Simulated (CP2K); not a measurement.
Two runs for the F K edge of cis-1,2-difluoroethylene. Run A: CP2K XAS_TDP, all-electron GAPW, PBEh(45%), aug-cc-pVTZ, TDA, no relativity. Run B differs in one setting.

First lines with a strength over 0.0015. A:

```
                     atom  energy (eV)  states  strength, one atom
F1 (bonded to C), 2 alike       682.69       1              0.0275
                                683.11       1              0.0095
                                684.49       1              0.0051
                                685.19       1              0.0026
                                685.61       1              0.0062
```

B:

```
                     atom  energy (eV)  states  strength, one atom
F1 (bonded to C), 2 alike       686.99       1              0.0273
                                687.42       1              0.0094
                                688.80       1              0.0050
                                689.50       1              0.0025
                                689.92       1              0.0062
```

Question: Which was it: the basis, the functional, GW2X switched on, scalar relativity switched on?

GW2X switched on. GW2X shifts an atom's lines together and keeps their spacings. Against PBEh(45%) in aug-cc-pVTZ, the leading line moves by +4.30 eV, to 686.99 eV.

Run times and hardware (CP2K, core-level spectrum, PBEh(45%), all-electron, C2H2F2, 6 atoms, basis aug-cc-pVTZ): 2 runs, 29 to 32 s each, on 2 threads of Arm Neoverse V1, shared host.

[Banner, clock and machine lines of the logs are left out without a mark of their own.]

[Logs are printed without paths, hosts, clocks, repeated set-up lines and the standing remarks that a program may print on its own settings, such as how far it seeks lower states.]

[Hosts, paths, dates, database ids (printed as entryN), source tags and the programs' standing remarks are cut or masked in the printed files.]
